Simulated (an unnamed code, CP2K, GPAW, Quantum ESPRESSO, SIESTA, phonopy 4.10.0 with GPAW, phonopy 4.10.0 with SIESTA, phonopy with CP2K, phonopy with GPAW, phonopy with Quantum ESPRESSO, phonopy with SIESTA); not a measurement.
# KSrBr3 (Pm-3m): zone-centre modes from displaced atoms, part 2 of 3

Wanted: relaxed cell and Γ modes of KSrBr3 (Pm-3m), from more than one program.

Quantum ESPRESSO 7.5; DFT PBEsol, scalar-relativistic, plane waves, PseudoDojo norm-conserving pseudopotentials (first level; the others are named where they enter).

So far, highest optical zone-centre mode (no LO-TO term) (cm⁻¹): step 5 (force constants by phonopy, Quantum ESPRESSO PBEsol (own …) 180.

The structure was built from a prototype and need not be the compound's stable phase.

**7. From forces to phonons, SIESTA PBEsol SZP**

Level of this step: DFT PBEsol, numerical atomic orbitals (SZP), PseudoDojo norm-conserving pseudopotentials converted to PSML (phonopy 4.10.0 with SIESTA).

Contents of phonons.py:

```python
import numpy as np
import phonopy

ph = phonopy.load('phonopy_disp.yaml', produce_fc=False, is_nac=False)
f = np.load('forces.npy')
ph.forces = f - f.mean(axis=1, keepdims=True)
ph.produce_force_constants()
ph.symmetrize_force_constants()
ph.run_qpoints([[0, 0, 0]])
print('THz', np.round(ph.qpoints.frequencies[0], 3))
ph.set_irreps([0, 0, 0], degeneracy_tolerance=0.05)
ph.show_irreps()
```

Run with:

```bash
python phonons.py
```

The log of the run:

```text
THz [-1.738 -1.738 -1.738 -1.216 -1.216 -1.216 -0.    -0.     0.     1.252
  1.252  1.252  7.146  7.146  7.146]

-------------------------------
  Irreducible representations
-------------------------------
q-point: [0. 0. 0.]
Point group: m-3m
Point group at q-point: m-3m

Original rotation matrices:

     1         2         3         4         5         6
 --------  --------  --------  --------  --------  --------
  1  0  0  -1  0  0   0 -1  0   0  1  0  -1  0  0   1  0  0
  0  1  0   0 -1  0   1  0  0  -1  0  0   0 -1  0   0  1  0
  0  0  1   0  0 -1   0  0  1   0  0 -1   0  0  1   0  0 -1

     7         8         9        10        11        12
 --------  --------  --------  --------  --------  --------
  0  1  0   0 -1  0   1  0  0  -1  0  0   0 -1  0   0  1  0
 -1  0  0   1  0  0   0 -1  0   0  1  0  -1  0  0   1  0  0
  0  0  1   0  0 -1   0  0 -1   0  0  1   0  0 -1   0  0  1

    13        14        15        16        17        18
 --------  --------  --------  --------  --------  --------
 -1  0  0   1  0  0   0  1  0   0 -1  0   0  0  1   0  0 -1
  0  1  0   0 -1  0   1  0  0  -1  0  0   1  0  0  -1  0  0
  0  0 -1   0  0  1   0  0 -1   0  0  1   0  1  0   0 -1  0

    19        20        21        22        23        24
 --------  --------  --------  --------  --------  --------
  0  0  1   0  0 -1   0  0  1   0  0 -1   0  0  1   0  0 -1
  0 -1  0   0  1  0  -1  0  0   1  0  0   0  1  0   0 -1  0
  1  0  0  -1  0  0   0 -1  0   0  1  0  -1  0  0   1  0  0

    25        26        27        28        29        30
 --------  --------  --------  --------  --------  --------
  0  0 -1   0  0  1   0  0 -1   0  0  1   0  0 -1   0  0  1
  1  0  0  -1  0  0   0 -1  0   0  1  0  -1  0  0   1  0  0
  0 -1  0   0  1  0  -1  0  0   1  0  0   0  1  0   0 -1  0

    31        32        33        34        35        36
 --------  --------  --------  --------  --------  --------
  0  0 -1   0  0  1   0  1  0   0 -1  0   1  0  0  -1  0  0
[...]
37        38        39        40        41        42
 --------  --------  --------  --------  --------  --------
[...]
43        44        45        46        47        48
 --------  --------  --------  --------  --------  --------
[...]
Transformation matrix:

 1.000  0.000  0.000
 0.000  1.000  0.000
 0.000  0.000  1.000

Rotation matrices after transformation matrix:

     E         i        C4        S4       C4^2       sgh
 --------  --------  --------  --------  --------  --------
[...]
C4        S4       C4^2       sgh       C2        sgd
 --------  --------  --------  --------  --------  --------
[...]
C4^2       sgh       C2        sgd       C3        S6
 --------  --------  --------  --------  --------  --------
[...]
C2        sgd       C3        S6        C4        S4
 --------  --------  --------  --------  --------  --------
[...]
C3        S6        C2        sgd       C3        S6
 --------  --------  --------  --------  --------  --------
[...]
C4        S4        C3        S6        C4        S4
 --------  --------  --------  --------  --------  --------
[...]
0  1  0   0 -1  0   0  0  1   0  0 -1   0  0  1   0  0 -1
  1  0  0  -1  0  0   1  0  0  -1  0  0   0 -1  0   0  1  0

    C3        S6        C2        sgd       C3        S6
 --------  --------  --------  --------  --------  --------
  0 -1  0   0  1  0  -1  0  0   1  0  0   0 -1  0   0  1  0
  0  0  1   0  0 -1   0  0  1   0  0 -1   0  0 -1   0  0  1
 -1  0  0   1  0  0   0  1  0   0 -1  0   1  0  0  -1  0  0

    C2        sgd       C3        S6        C4        S4
 --------  --------  --------  --------  --------  --------
 -1  0  0   1  0  0   0  1  0   0 -1  0   1  0  0  -1  0  0
  0  0 -1   0  0  1   0  0 -1   0  0  1   0  0 -1   0  0  1
  0 -1  0   0  1  0  -1  0  0   1  0  0   0  1  0   0 -1  0

Character table:

  1 (  -1.738): T1u
    ( 3,   0.0) ( 3, 180.0) ( 1,   0.0) ( 1, 180.0) ( 1, 180.0) ( 1,   0.0)
    ( 1,   0.0) ( 1, 180.0) ( 1, 180.0) ( 1,   0.0) ( 1, 180.0) ( 1,   0.0)
    ( 1, 180.0) ( 1,   0.0) ( 1, 180.0) ( 1,   0.0) ( 0,   0.0) ( 0,   0.0)
    ( 1, 180.0) ( 1,   0.0) ( 0,   0.0) ( 0,   0.0) ( 1,   0.0) ( 1, 180.0)
    ( 0,   0.0) ( 0,   0.0) ( 1, 180.0) ( 1,   0.0) ( 0,   0.0) ( 0,   0.0)
    ( 1,   0.0) ( 1, 180.0) ( 0,   0.0) ( 0,   0.0) ( 1,   0.0) ( 1, 180.0)
    ( 0,   0.0) ( 0,   0.0) ( 1, 180.0) ( 1,   0.0) ( 0,   0.0) ( 0,   0.0)
    ( 1, 180.0) ( 1,   0.0) ( 0,   0.0) ( 0,   0.0) ( 1,   0.0) ( 1, 180.0)

  4 (  -1.216): T2u
    ( 3,   0.0) ( 3, 180.0) ( 1, 180.0) ( 1,   0.0) ( 1, 180.0) ( 1,   0.0)
    ( 1, 180.0) ( 1,   0.0) ( 1, 180.0) ( 1,   0.0) ( 1,   0.0) ( 1, 180.0)
    ( 1, 180.0) ( 1,   0.0) ( 1,   0.0) ( 1, 180.0) ( 0,   0.0) ( 0,   0.0)
    ( 1,   0.0) ( 1, 180.0) ( 0,   0.0) ( 0,   0.0) ( 1, 180.0) ( 1,   0.0)
    ( 0,   0.0) ( 0,   0.0) ( 1,   0.0) ( 1, 180.0) ( 0,   0.0) ( 0,   0.0)
    ( 1, 180.0) ( 1,   0.0) ( 0,   0.0) ( 0,   0.0) ( 1, 180.0) ( 1,   0.0)
    ( 0,   0.0) ( 0,   0.0) ( 1,   0.0) ( 1, 180.0) ( 0,   0.0) ( 0,   0.0)
    ( 1,   0.0) ( 1, 180.0) ( 0,   0.0) ( 0,   0.0) ( 1, 180.0) ( 1,   0.0)

  7 (   0.000): T1u
[...]
10 (   1.252): T1u
[...]
13 (   7.146): T1u
    ( 3,   0.0) ( 3, 180.0) ( 1,   0.0) ( 1, 180.0) ( 1, 180.0) ( 1,   0.0)
    ( 1,   0.0) ( 1, 180.0) ( 1, 180.0) ( 1,   0.0) ( 1, 180.0) ( 1,   0.0)
    ( 1, 180.0) ( 1,   0.0) ( 1, 180.0) ( 1,   0.0) ( 0,   0.0) ( 0,   0.0)
    ( 1, 180.0) ( 1,   0.0) ( 0,   0.0) ( 0,   0.0) ( 1,   0.0) ( 1, 180.0)
    ( 0,   0.0) ( 0,   0.0) ( 1, 180.0) ( 1,   0.0) ( 0,   0.0) ( 0,   0.0)
    ( 1,   0.0) ( 1, 180.0) ( 0,   0.0) ( 0,   0.0) ( 1,   0.0) ( 1, 180.0)
    ( 0,   0.0) ( 0,   0.0) ( 1, 180.0) ( 1,   0.0) ( 0,   0.0) ( 0,   0.0)
    ( 1, 180.0) ( 1,   0.0) ( 0,   0.0) ( 0,   0.0) ( 1,   0.0) ( 1, 180.0)
```

Worked out from the results:

* highest optical zone-centre mode (no LO-TO term): 238.4 cm⁻¹
* lowest optical zone-centre mode: -57.98 cm⁻¹

No LO-TO term; unit eigenvectors of the mass-weighted matrix. The modes at Γ (shares of kinetic energy by element, %) (negative means imaginary):

```
mode  frequency (cm⁻¹)  symmetry  K %  Sr %  Br %
   1             -58.0       T1u   59     4    38
   2             -58.0       T1u   59     4    38
   3             -58.0       T1u   59     4    38
   4             -40.6       T2u    0     0   100
   5             -40.6       T2u    0     0   100
   6             -40.6       T2u    0     0   100
   7               0.0       T1u   11    24    65
   8               0.0       T1u   11    24    65
   9               0.0       T1u   11    24    65
  10              41.8       T1u   31    30    39
  11              41.8       T1u   31    30    39
  12              41.8       T1u   31    30    39
  13             238.4       T1u    0    42    58
  14             238.4       T1u    0    42    58
  15             238.4       T1u    0    42    58
```

Displacements in mode 3 (-58.0 cm⁻¹), the largest set to 1:
```
K1  -0.01 -0.63  1.00
Sr2  0.00 -0.10  0.17
Br3  0.00  0.25  0.11
Br4  0.00 -0.07 -0.39
Br5  0.00  0.25 -0.39
```

Displacements in mode 13 (238.4 cm⁻¹), the largest set to 1:
```
K1   0.00  0.00  0.00
Sr2  0.00 -0.82  0.67
Br3  0.00 -0.05 -0.82
Br4  0.00  1.00  0.04
Br5  0.00 -0.05  0.04
```

The highest optical mode goes from 180 cm⁻¹ in the first level to 238 cm⁻¹ in the same cell.

**8. The two compared: Quantum ESPRESSO PBEsol PseudoDojo 66 (own cell) and SIESTA PBEsol SZP**

Both runs label their modes, so like is set beside like.

Worked out from the results:

```
root-mean-square difference : 31.2 cm⁻¹
largest difference          : 58.1 cm⁻¹
```

Optical modes, paired by symmetry label. Frequencies side by side, by row:

```
q (reciprocal lattice)  mode  Quantum ESPRESSO PBEsol PseudoDojo 66 (own cell) (cm⁻¹)  SIESTA PBEsol SZP (cm⁻¹)
                 0 0 0     1                                                   -55.59                    -57.98
                 0 0 0     2                                                   -55.59                    -57.98
                 0 0 0     3                                                   -55.59                    -57.98
                 0 0 0     4                                                   -20.91                    -40.57
                 0 0 0     5                                                   -20.91                    -40.57
                 0 0 0     6                                                   -20.91                    -40.57
                 0 0 0    10                                                    52.97                     41.75
                 0 0 0    11                                                    52.97                     41.75
                 0 0 0    12                                                    52.97                     41.75
                 0 0 0    13                                                    180.3                     238.4
                 0 0 0    14                                                    180.3                     238.4
                 0 0 0    15                                                    180.3                     238.4
```

The largest difference on the solved modes is 58.1 cm⁻¹, 32 % of the first level's highest frequency, on a mode that goes from 180 to 238 cm⁻¹.

**9. Displaced cells, GPAW LDA dzp**

Atomic orbitals (dzp) on a grid make a smaller and less complete basis than plane waves.

This step: DFT LDA, scalar-relativistic, numerical atomic orbitals (dzp), GPAW PAW setups (GPAW 26.7.0).

Contents of forces.py:

```python
import os
import numpy as np
from ase.io import read, write
from gpaw import GPAW, FermiDirac
from glob import glob
from ase.parallel import parprint, world

def calculator(label):
    return GPAW(mode='lcao', basis='dzp', h=0.14, xc='LDA', kpts={'size': (4, 4, 4), 'gamma': True},
                occupations=FermiDirac(0.01), convergence={'density': 1e-7}, maxiter=200, txt=label + '.txt')

forces = []
for name in sorted(glob('POSCAR-*')):
    atoms = read(name, format='vasp')
    atoms.calc = calculator(name.replace('POSCAR', 'disp'))
    forces.append(atoms.get_forces())
    parprint(name, 'energy', round(atoms.get_potential_energy(), 6), 'eV  largest force', round(float(abs(forces[-1]).max()), 5), 'eV/A', flush=True)
if world.rank == 0:
    np.save('forces.npy', np.array(forces))
```

Contents of POSCAR:

```
K  Sr Br
 1.0000000000000000
     5.8737411999999978    0.0000000000000000    0.0000000000000000
     0.0000000000000000    5.8737411999999978    0.0000000000000000
     0.0000000000000000    0.0000000000000000    5.8737411999999978
 K   Sr  Br 
   1   1   3
Direct
  0.0000000000000000  0.0000000000000000  0.0000000000000000
  0.5000000000000000  0.5000000000000000  0.5000000000000000
  0.5000000000000000  0.5000000000000000  0.0000000000000000
  0.5000000000000000  0.0000000000000000  0.5000000000000000
  0.0000000000000000  0.5000000000000000  0.5000000000000000
```

Contents of displace.py:

```python
import phonopy
from phonopy.interface.calculator import read_crystal_structure, write_supercells_with_displacements

cell, info = read_crystal_structure('POSCAR', interface_mode='vasp')
ph = phonopy.Phonopy(cell, supercell_matrix=[1, 1, 1], primitive_matrix='P')
ph.generate_displacements(distance=0.01)
write_supercells_with_displacements('vasp', ph.supercell, ph.supercells_with_displacements)
ph.save('phonopy_disp.yaml')
print(len(ph.supercells_with_displacements), 'displaced supercells of', len(ph.supercell), 'atoms')
```

Run with:

```bash
python displace.py
mpirun -n 4 gpaw python forces.py
```

The log of the run:

```text
POSCAR-001 energy -18.037188 eV  largest force 0.00277 eV/A
POSCAR-002 energy -18.03699 eV  largest force 0.04989 eV/A
POSCAR-003 energy -18.037031 eV  largest force 0.04423 eV/A
```

Hardware: 4 MPI ranks of Intel Xeon at 2.70GHz, shared host.

Worked out from the results:

```
net force left over, by displaced cell : 0.00631, 0.00602, 0.00221 eV/Å
```

The largest force components lie between 0.0028 and 0.050 eV/Å; forces this small want a tight SCF. The forces don't sum to zero: up to 0.0063 eV/Å is left over, a ripple of the grid that the frequencies inherit.

**10. From forces to phonons, GPAW LDA dzp**

phonons.py is that of step 7.

Run with:

```bash
python phonons.py
```

The log of the run:

```text
THz [-0.893 -0.893 -0.893 -0.    -0.     0.     0.213  0.213  0.213  1.366
  1.366  1.366  5.524  5.524  5.524]

-------------------------------
  Irreducible representations
-------------------------------
q-point: [0. 0. 0.]
Point group: m-3m
Point group at q-point: m-3m

Original rotation matrices:

     1         2         3         4         5         6
 --------  --------  --------  --------  --------  --------
  1  0  0  -1  0  0   0 -1  0   0  1  0  -1  0  0   1  0  0
  0  1  0   0 -1  0   1  0  0  -1  0  0   0 -1  0   0  1  0
  0  0  1   0  0 -1   0  0  1   0  0 -1   0  0  1   0  0 -1

     7         8         9        10        11        12
 --------  --------  --------  --------  --------  --------
[...]
13        14        15        16        17        18
 --------  --------  --------  --------  --------  --------
[...]
37        38        39        40        41        42
[...]
43        44        45        46        47        48
[...]
Transformation matrix:

 1.000  0.000  0.000
 0.000  1.000  0.000
[...]
C2        sgd       C3        S6        C4        S4
[...]
C3        S6        C2        sgd       C3        S6
[...]
C4        S4        C3        S6        C4        S4
[...]
C3        S6        C2        sgd       C3        S6
 --------  --------  --------  --------  --------  --------
[...]
C2        sgd       C3        S6        C4        S4
 --------  --------  --------  --------  --------  --------
[...]
0  0 -1   0  0  1   0  0 -1   0  0  1   0  0 -1   0  0  1
  0 -1  0   0  1  0  -1  0  0   1  0  0   0  1  0   0 -1  0

Character table:

  1 (  -0.893): T1u
    ( 3,   0.0) ( 3, 180.0) ( 1,   0.0) ( 1, 180.0) ( 1, 180.0) ( 1,   0.0)
    ( 1,   0.0) ( 1, 180.0) ( 1, 180.0) ( 1,   0.0) ( 1, 180.0) ( 1,   0.0)
    ( 1, 180.0) ( 1,   0.0) ( 1, 180.0) ( 1,   0.0) ( 0,   0.0) ( 0,   0.0)
[...]
4 (  -0.000): T1u
[...]
7 (   0.213): T2u
[...]
10 (   1.366): T1u
[...]
13 (   5.524): T1u
[...]
( 0,   0.0) ( 0,   0.0) ( 1, 180.0) ( 1,   0.0) ( 0,   0.0) ( 0,   0.0)
    ( 1, 180.0) ( 1,   0.0) ( 0,   0.0) ( 0,   0.0) ( 1,   0.0) ( 1, 180.0)
```

Numbers from this step:

```yaml
highest_optical_zone_centre_mode_no_lo_to_term: 184.3 cm⁻¹
lowest_optical_zone_centre_mode: -29.78 cm⁻¹
```

No LO-TO term; unit eigenvectors of the mass-weighted matrix. The modes at Γ (shares of kinetic energy by element, %) (negative means imaginary):

```
mode  frequency (cm⁻¹)  symmetry  K %  Sr %  Br %
   1             -29.8       T1u   71     1    28
   2             -29.8       T1u   71     1    28
   3             -29.8       T1u   71     1    28
   4               0.0       T1u   11    24    65
   5               0.0       T1u   11    24    65
   6               0.0       T1u   11    24    65
   7               7.1       T2u    0     0   100
   8               7.1       T2u    0     0   100
   9               7.1       T2u    0     0   100
  10              45.6       T1u   18    37    45
  11              45.6       T1u   18    37    45
  12              45.6       T1u   18    37    45
  13             184.3       T1u    0    39    61
  14             184.3       T1u    0    39    61
  15             184.3       T1u    0    39    61
```

The highest optical mode goes from 180 cm⁻¹ in the first level to 184 cm⁻¹ in the same cell, which was relaxed with PBEsol and not with LDA.

**11. The two compared: Quantum ESPRESSO PBEsol PseudoDojo 66 (own cell) and GPAW LDA dzp**

Worked out from the results:

```
root-mean-square difference : 19.51 cm⁻¹
largest difference          : 28.03 cm⁻¹
```

Optical modes, paired by symmetry label. Frequencies side by side, by row:

```
q (reciprocal lattice)  mode  Quantum ESPRESSO PBEsol PseudoDojo 66 (own cell) (cm⁻¹)  GPAW LDA dzp (cm⁻¹)
                 0 0 0     1                                                   -55.59               -29.78
                 0 0 0     2                                                   -55.59               -29.78
                 0 0 0     3                                                   -55.59               -29.78
                 0 0 0     4                                                   -20.91                 7.12
                 0 0 0     5                                                   -20.91                 7.12
                 0 0 0     6                                                   -20.91                 7.12
                 0 0 0    10                                                    52.97                45.57
                 0 0 0    11                                                    52.97                45.57
                 0 0 0    12                                                    52.97                45.57
                 0 0 0    13                                                    180.3                184.3
                 0 0 0    14                                                    180.3                184.3
                 0 0 0    15                                                    180.3                184.3
```

The largest difference on the solved modes is 28.0 cm⁻¹, 16 % of the first level's highest frequency, on a mode that goes from 21i to 7 cm⁻¹.

**12. Displaced cells, CP2K GFN1-xTB**

Extended tight binding keeps a minimal basis and fitted matrix elements, to save cost against DFT; its parameters were fitted to molecules.

This step: GFN1-xTB tight binding, periodic (CP2K 2026.2).

Contents of forces.py:

```python
import os
import numpy as np
from ase.io import read, write
from ase.calculators.cp2k import CP2K
from glob import glob

INP = '''&FORCE_EVAL
 &DFT
  &QS
   METHOD xTB
   EPS_DEFAULT 1E-12
   &XTB
    GFN_TYPE 1
    DO_EWALD T
    CHECK_ATOMIC_CHARGES F
   &END
  &END
  &POISSON
   &EWALD
    EWALD_TYPE SPME
    ALPHA 1.0
    GMAX 75
   &END
  &END
  &KPOINTS
   SCHEME MONKHORST-PACK 4 4 4
   GAMMA_CENTERED T
  &END
  &SCF
   EPS_SCF 1E-6
   SCF_GUESS ATOMIC
   ADDED_MOS 10
   &DIAGONALIZATION
   &END
   &MIXING
    METHOD BROYDEN_MIXING
    ALPHA 0.2
    NBUFFER 10
   &END
   &SMEAR
    METHOD FERMI_DIRAC
    ELECTRONIC_TEMPERATURE 300
   &END
  &END
 &END
&END'''

def calculator(label):
    return CP2K(command='mpirun -n 4 cp2k.psmp -s', label=label, xc=None, basis_set=None, basis_set_file=None, potential_file=None,
                pseudo_potential=None, cutoff=None, max_scf=200, poisson_solver=None, stress_tensor=False, print_level='MEDIUM', inp=INP)

forces = []
for name in sorted(glob('POSCAR-*')):
    atoms = read(name, format='vasp')
    atoms.calc = calculator(name.replace('POSCAR', 'disp'))
    forces.append(atoms.get_forces())
    print(name, 'energy', round(atoms.get_potential_energy(), 6), 'eV  largest force', round(float(abs(forces[-1]).max()), 5), 'eV/A', flush=True)
    atoms.calc.close()
np.save('forces.npy', np.array(forces))
```

POSCAR is that of step 9.

Edit displace.py of step 9 so:

```diff
@@ -5,3 +5,3 @@
 ph = phonopy.Phonopy(cell, supercell_matrix=[1, 1, 1], primitive_matrix='P')
-ph.generate_displacements(distance=0.01)
+ph.generate_displacements(distance=0.03)
 write_supercells_with_displacements('vasp', ph.supercell, ph.supercells_with_displacements)
```

Run with:

```bash
python displace.py
python forces.py
```

The log of the run:

```text
POSCAR-001 energy -351.172701 eV  largest force 0.37138 eV/A
POSCAR-002 energy -351.170876 eV  largest force 0.48506 eV/A
POSCAR-003 energy -351.176872 eV  largest force 0.12419 eV/A
```

Worked out from the results:

```
net force left over, by displaced cell : 0, 0, 0 eV/Å
```

The largest force components lie between 0.12 and 0.49 eV/Å.

(Continued in part 3 of 3.)

[Host names and launcher messages were left out of these logs when they were recorded.]

[Logs are printed without paths, hosts, clocks, repeated set-up lines and the standing remarks that a program may print on its own settings, such as how far it seeks lower states.]

[Hosts, paths, dates, database ids (printed as entryN), source tags and the programs' standing remarks are cut or masked in the printed files.]
